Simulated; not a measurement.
# Zr3NbN4 (random rock-salt alloy of NbN and ZrN): pressure against volume, fitted and tested on a withheld row

System: Zr3NbN4 (random rock-salt alloy of NbN and ZrN), 24 Zr, 32 N and 8 Nb in the cell. Rock-salt NbN, 2 x 2 x 2 conventional cells, 24 of 32 Nb sites given to Zr at random (x = 0.750), lattice by Vegard's rule (a = 4.53 A); displaced by a Gaussian of 0.02 A. From the study “Scanning the volume in random rock-salt alloy of NbN and ZrN”.

Method: Kohn-Sham DFT, LDA, PAW set soft_1, plane waves. With the ions carried along unrelaxed the modulus tends to lie above the relaxed one.

The atoms were relaxed once at the start and then carried along with the cell. A modulus read from these rows is that of clamped ions, which lies above the relaxed one where the sites aren't fixed by symmetry.

The table, with one value held back:

```csv
volume (Å³/atom),pressure (GPa)
10.576,20.51
10.924,8.84
11.273,-1.05
11.621,?
11.97,-16.55
12.319,-22.57
12.667,-27.68
```

Fit the rows given and predict the pressure at volume = 11.621 Å³/atom.

**Law.** The bulk modulus is B = −dP/d ln V, and it changes with volume, so the pressure is fitted as a parabola in u = ln(V/11.621). In symbols, P = c0 + c1 u + c2 u², with pressure in GPa.

**Fit.** Least squares on 6 rows gives c0 = -9.4517, c1 = -261.156 and c2 = 591.205.

```csv
volume (Å³/atom),u,computed,fit,computed − fit
10.576,-0.094227,20.51,20.405,0.105
10.924,-0.061852,8.84,8.963,-0.123
11.273,-0.030403,-1.05,-0.965,-0.085
11.97,0.02959,-16.55,-16.662,0.112
12.319,0.058329,-22.57,-22.673,0.103
12.667,0.086186,-27.68,-27.568,-0.112
```

At V = 11.621, where u = 0, the slope gives B = −dP/d ln V = 261 GPa. The fit crosses zero pressure at u = -0.0336, V = 11.24 Å³/atom.

Shape and fractional positions are held, so this modulus can lie above that of a cell free to relax.

**Prediction.** At volume = 11.621 Å³/atom, u = 0, so the law predicts -9.452 GPa. The computed value is -9.43 GPa, 0.022 above the prediction (0.2 % of it). The row lies between fitted rows, so this is an interpolation. The miss is smaller than the rms residual of the fit, 0.107.

Wall times in the study that this comes from, which may hold more runs than are used here (single point, LDA, Zr3NbN4, 64 atoms, k-mesh 2×2×2, cutoff 420 eV): 7 runs, 45 to 61 s each, on 4 threads of Arm Neoverse V2, shared host.

[Logs are printed without paths, hosts, clocks, repeated set-up lines and the standing remarks that a program may print on its own settings, such as how far it seeks lower states.]

[Hosts, paths, dates, database ids (printed as entryN), source tags and the programs' standing remarks are cut or masked in the printed files.]

[Scripts of this kind were picked in part by their result: those with far moves, changed bonds, near-zero gaps or large misses at database cells are mostly left out.]
